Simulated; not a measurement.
# One crystal, many levels of theory: ZrSe2 (1T monolayer)

What gap does each level of theory give for ZrSe2 (1T monolayer), and in what time?

Calculated with an electronic-structure code; density functionals, hybrids and G0W0, plane waves, PAW.

Report form: the programs' logs are mostly left out.

In doubt: masses and optical values from hybrid runs of this build are listed as unsure, which bears on the screening that GW takes from such a start.

### 1. The structure

The cell holds 3 atoms: 1 Zr and 2 Se. Cell: a = 3.718 Å, b = 3.718 Å, c = 29.400 Å, α = 90.0°, β = 90.0°, γ = 120.0°. Vacuum lies along c.

The structure was relaxed with LDA. The runs that relaxed it are not among those shown. The Coulomb interaction is cut off across the vacuum.

The logs state that the PAW files were generated under PBE.

### 2. LDA on the 6×6×1 mesh

Levels along a band path and on the mesh show where this functional puts the band edges.

This step: DFT, LDA, plane waves, PAW; PAW set soft_1.

Contents of input.yaml:

```yaml
crystal:
  lattice:
    - [3.7183383315, 0.0, 0.0]
    - [-1.8591691658, 3.220175455, 0.0]
    - [0.0, 0.0, 29.4]
  atoms:
    - { symbol: Zr, position: [0.0, 0.0, 0.5] }
    - { symbol: Se, position: [0.3333333333, 0.6666666667, 0.5531124718] }
    - { symbol: Se, position: [0.6666666667, 0.3333333333, 0.4468875282] }
  periodic: [true, true, false]
kpoints:
  mp_grid: { grid: [6, 6, 1] }
  band_path:
    path:
      - [0, 0, 0]
      - [0.5, 0, 0]
      - [0.3333333333333, 0.3333333333333, 0]
      - [0, 0, 0]
    npoints: 10
hamiltonian:
  xc: lda
  pseudopotentials: { kind: paw, paw: { folder: soft_1 }, xc_functional: pbe }
scf:
  occupations: { method: fermi_dirac, width: 0.02 }
  n_extra_bands: 5
output:
  eigenvalues: true
  forces: true
  stress: true
  write_density: true
  write_potential: true
  elf: true
  volumetric_format: npy
```

Launch:

```
$ dft run input.yaml --threads 4 --pin off --max-ram 17510MiB --backend cpu --events-out ev --progress --plain --runs-dir out
```

Wall time 2.8 s (4 threads of Arm Neoverse V2, shared host); peak memory 0.65 GiB.

This step gave:

| Quantity | Value |
| --- | --- |
| filled bands | 22 |
| gap | 0.2935 eV |
| valence top at | Γ |
| conduction bottom at | M |
| least direct gap | 1.0000 eV |
| cell height | 29.40 Å |
| thickness between outer atoms | 3.123 Å |
| ionisation potential (top face) | 5.681 eV |
| electron affinity (top face) | 5.387 eV |

Over mesh and path the gap is 0.293 eV, from k = Γ to k = (0.500, 0.000, 0.000). The least direct gap found is 1.000 eV, at k = Γ. The program's warnings for this run: xc potential rough in thin density.

### 3. LDA+SOC on the 6×6×1 mesh

This run has two-component orbitals with spin-orbit coupling.

This step: DFT, LDA with spin-orbit coupling, plane waves, PAW; PAW set soft_1.

Contents of input.yaml:

```yaml
crystal:
  lattice:
    - [3.7183383315, 0.0, 0.0]
    - [-1.8591691658, 3.220175455, 0.0]
    - [0.0, 0.0, 29.4]
  atoms:
    - { symbol: Zr, position: [0.0, 0.0, 0.5] }
    - { symbol: Se, position: [0.3333333333, 0.6666666667, 0.5531124718] }
    - { symbol: Se, position: [0.6666666667, 0.3333333333, 0.4468875282] }
  periodic: [true, true, false]
kpoints:
  mp_grid: { grid: [6, 6, 1] }
  band_path:
    path: [[0.0, 0.0, 0.0], [0.5, 0.0, 0.0], [0.3333333333, 0.3333333333, 0.0]]
    npoints: 1
hamiltonian:
  xc: lda
  pseudopotentials: { kind: paw_fr, paw: { folder: soft_1 }, xc_functional: pbe }
scf:
  occupations: { method: fermi_dirac, width: 0.02 }
  n_extra_bands: 10
magnetization:
  noncollinear: true
  spin_orbit: true
output:
  eigenvalues: true
  forces: true
  stress: true
```

It took 10 s on 4 threads; peak memory 1.4 GiB; 40 s of CPU time.

This step gave:

```
gap                             : 0.1321 eV
valence top at                  : Γ
conduction bottom at            : M
least direct gap                : 0.8324 eV
cell height                     : 29.40 Å
thickness between outer atoms   : 3.123 Å
ionisation potential (top face) : 5.514 eV
electron affinity (top face)    : 5.382 eV
```

Over mesh and listed points the gap is 0.132 eV, from k = Γ to k = (0.500, 0.000, 0.000). The least direct gap found is 0.832 eV, at k = Γ. LDA+SOC against LDA: 0.132 − 0.293 = −0.161 eV, with the same mesh, set of files (read in its fully relativistic form for the spin-orbit run) and cutoff, and both edges at the same k points. The spin-orbit run sees mesh and listed points alone, so its gap is an upper bound: the coupling can move an edge off these points, and the change over the zone, its sign included where it is small, is not known.

### 4. HSE06 on the 6×6×1 mesh

HSE06 mixes in a quarter of exact exchange at short range.

This step: DFT, HSE06, plane waves, PAW; PAW set soft_1.

input.yaml, the sections that differ from step 3:

```yaml
hamiltonian:
  xc: hse06
  pseudopotentials: { kind: paw, paw: { folder: soft_1 } }
scf:
  occupations: { method: fixed }
  n_extra_bands: 5
output:
  eigenvalues: true
# crystal, kpoints: as in step 3
# magnetization: removed
```

Elapsed: 60 s, on 4 threads; peak memory 4.9 GiB.

This step gave:

```
gap                             : 1.024 eV
valence top at                  : Γ
conduction bottom at            : M
least direct gap                : 1.831 eV
ionisation potential (top face) : 6.009 eV
electron affinity (top face)    : 4.986 eV
exact-exchange fraction         : 0.25
```

Over mesh and listed points the gap is 1.024 eV, from k = Γ to k = (0.500, 0.000, 0.000). The least direct gap found is 1.831 eV, at k = Γ. HSE06 against LDA: 1.024 − 0.293 = +0.731 eV. The runs also differ in occupations, so how much of this comes from the functional alone is not known.

### 5. G0W0@LDA, 6×6×1 mesh, 418 empty bands, screening to 65 eV, PAW set soft_1 files

G0W0 replaces the xc potential by a self-energy built once from the orbitals of the start. Levels are corrected in the window of bands that the input names, at points of the mesh.

This step: G0W0 on LDA, plane waves, PAW; PAW set soft_1.

Contents of input.yaml:

```yaml
crystal:
  lattice:
    - [3.7183383315, 0.0, 0.0]
    - [-1.8591691658, 3.220175455, 0.0]
    - [0.0, 0.0, 29.4]
  atoms:
    - { symbol: Zr, position: [0.0, 0.0, 0.5] }
    - { symbol: Se, position: [0.3333333333, 0.6666666667, 0.5531124718] }
    - { symbol: Se, position: [0.6666666667, 0.3333333333, 0.4468875282] }
  periodic: [true, true, false]
kpoints:
  mp_grid: { grid: [6, 6, 1] }
hamiltonian:
  xc: lda
  pseudopotentials: { kind: paw, paw: { folder: soft_1 }, xc_functional: pbe }
scf:
  occupations: { method: fixed }
  convergence: { dr2_threshold: 1.0e-10 }
gw:
  n_empty_bands: 418
  ecut_chi: 65.0
  qp_bands: [v2, c2]
  qp_kpoints: band_edges
  screening: { model: contour_deformation }
```

Wall time 2.3 min (4 threads); peak memory 2.6 GiB; 8.9 min of CPU time.

This step gave:

* bands summed: 440
* plane waves in the screening matrix: 465
* G0W0 gap over the corrected points: 1.016 eV
* k of the valence top: 0, 0, 0
* k of the conduction bottom: 0, -0.5, 0
* starting gap on the mesh: 0.2934 eV
* Z at the valence top: 0.6881
* Z at the conduction bottom: 0.6813
* least direct G0W0 gap over the corrected points: 1.827 eV

Over 6 of 7 irreducible mesh points the G0W0 gap is 1.016 eV, from k = Γ to k = (0.000, -0.500, 0.000). The LDA gap of this run on the mesh is 0.293 eV. The two states that bound the G0W0 gap lie that far apart at the start, so the correction of the gap is 1.016 − 0.293 = +0.723 eV.

### 6. G0W0@HSE06, 6×6×1 mesh, 194 empty bands, screening to 39 eV, PAW set soft_1 files

This step: G0W0 on HSE06, plane waves, PAW; PAW set soft_1.

input.yaml, the sections that differ from step 5:

```yaml
hamiltonian:
  xc: hse06
  pseudopotentials: { kind: paw, paw: { folder: soft_1 } }
scf:
  occupations: { method: fixed }
gw:
  n_empty_bands: 194
  ecut_chi: 39
  qp_bands: [v2, c2]
  qp_kpoints: band_edges
  screening: { model: contour_deformation }
# crystal, kpoints: as in step 5
```

It took 3.6 min on 4 threads; peak memory 8.4 GiB; 13 min of CPU time.

Numbers from this step:

```
bands summed                                    : 216
plane waves in the screening matrix             : 167
G0W0 gap over the corrected points              : 1.461 eV
k of the valence top                            : 0, 0, 0
k of the conduction bottom                      : 0, -0.5, 0
starting gap on the mesh                        : 1.024 eV
Z at the valence top                            : 0.7581
Z at the conduction bottom                      : 0.7504
least direct G0W0 gap over the corrected points : 2.329 eV
```

Over 6 of 7 irreducible mesh points the G0W0 gap is 1.461 eV, from k = Γ to k = (0.000, -0.500, 0.000). The HSE06 gap of this run on the mesh is 1.024 eV. The two states that bound the G0W0 gap lie that far apart at the start, so the correction of the gap is 1.461 − 1.024 = +0.437 eV. G0W0@HSE06 against G0W0@LDA with 440 bands: 1.461 − 1.016 = +0.445 eV. The runs also differ in empty bands (418 and 194) and screening cutoff (eV) (65.0 and 39), so how much of this comes from the start alone is not known.

### 7. All levels together

Each gap is the least one over the points named; times are wall times on shared hosts, not benchmarks. A G0W0 time includes the run's own self-consistent start. Runs with listed points see these and the mesh alone, so an edge that moves elsewhere is missed. Rows marked * are further runs, not shown as steps, whose inputs differ from the G0W0 step on the same start in the columns given; solver thresholds can differ too. Symmetry makes (0.500, 0.000, 0.000) and (0.000, -0.500, 0.000) one point.

```
     level   mesh       files, cutoff  bands summed, screening                          points  gap (eV)  valence top       conduction bottom  least direct gap (eV)     time
       LDA  6×6×1  soft_1 PAW, 420 eV                        -                   mesh and path     0.293            Γ   (0.500, 0.000, 0.000)                  1.000    2.8 s
   LDA+SOC  6×6×1  soft_1 PAW, 420 eV                        -          mesh and listed points     0.132            Γ   (0.500, 0.000, 0.000)                  0.832     10 s
     HSE06  6×6×1  soft_1 PAW, 420 eV                        -          mesh and listed points     1.024            Γ   (0.500, 0.000, 0.000)                  1.831     60 s
 G0W0@LDA*  6×6×1  soft_1 PAW, 420 eV               194, 36 eV  6 of 7 irreducible mesh points     0.924            Γ  (0.000, -0.500, 0.000)                  1.708     32 s
  G0W0@LDA  6×6×1  soft_1 PAW, 420 eV               440, 65 eV  6 of 7 irreducible mesh points     1.016            Γ  (0.000, -0.500, 0.000)                  1.827  2.3 min
G0W0@HSE06  6×6×1  soft_1 PAW, 420 eV               216, 39 eV  6 of 7 irreducible mesh points     1.461            Γ  (0.000, -0.500, 0.000)                  2.329  3.6 min
```

### 8. Results

* LDA, over mesh and path: 0.293 eV
* LDA+SOC, over mesh and listed points: 0.132 eV
* HSE06, over mesh and listed points: 1.024 eV
* G0W0@LDA (440 bands, 6×6×1), over 6 of 7 irreducible mesh points: 1.016 eV
* G0W0@HSE06, over 6 of 7 irreducible mesh points: 1.461 eV
* known limits: finite bands, screening cutoff and k mesh; no spin-orbit coupling in G0W0; screening cutoff under 40 eV in some runs

The rows run from 0.132 eV (LDA+SOC) to 1.461 eV (G0W0@HSE06). They differ in bands and screening cutoff of G0W0 and the points over which the gap was sought as well as in level, so only pairs that share these are like for like. LDA+SOC against LDA: 0.132 − 0.293 = −0.161 eV, with the same mesh, set of files (read in its fully relativistic form for the spin-orbit run) and cutoff, and both edges at the same k points. The spin-orbit run sees mesh and listed points alone, so its gap is an upper bound: the coupling can move an edge off these points, and the change over the zone, its sign included where it is small, is not known. G0W0@LDA (440 bands, 6×6×1) moves the gap of its own start on the mesh by 1.016 − 0.293 = +0.723 eV, between the same two levels. Both edges that LDA shows over mesh and path lie at k points where levels were corrected. Levels at other points were not corrected, so a lower G0W0 gap elsewhere in the zone is not ruled out. G0W0@HSE06 moves the gap of its own start on the mesh by 1.461 − 1.024 = +0.437 eV, between the same two levels. Both edges that HSE06 shows over mesh and listed points lie at k points where levels were corrected. Levels at other points were not corrected, so a lower G0W0 gap elsewhere in the zone is not ruled out. What spin-orbit coupling does to the G0W0 levels was not computed, so no sum with the G0W0 gap is formed. For G0W0@LDA: from 194 bands and 36 eV to 440 bands and 65 eV the gap moves by 1.016 − 0.924 = +0.092 eV; bands and screening cutoff rise together, so their parts are not told apart. Two runs can't test a law of convergence, so the limit is not known. The other G0W0 rows are shown at one basis each (216 bands), so their distance from the limit is not known here. The G0W0 runs are scalar-relativistic. No pair of G0W0 runs that differ in the mesh alone is shown (6×6×1 is a supercell whose nearest images lie 22 Å apart), so the error from the mesh is not known here. G0W0 is shown with one set of atomic data (soft_1 PAW), so the error from the files is not known here. A screening cutoff under 40 eV is crude: G0W0@HSE06 with 216 bands at 39 eV and G0W0@LDA with 194 bands at 36 eV.

[Paths, hosts, dates, memory and timing lines, banners, echoed tables and standing remarks are left out of the program output.]

[Logs are printed without paths, hosts, clocks, repeated set-up lines and the standing remarks that a program may print on its own settings, such as how far it seeks lower states.]

[Runs of the session that timed out or met a known fault of the program may be left out.]

[Cells called generated may have been cut or substituted from an entry of the Crystallography Open Database or the Materials Project.]

[Hosts, paths, dates, database ids (printed as entryN), source tags and the programs' standing remarks are cut or masked in the printed files.]
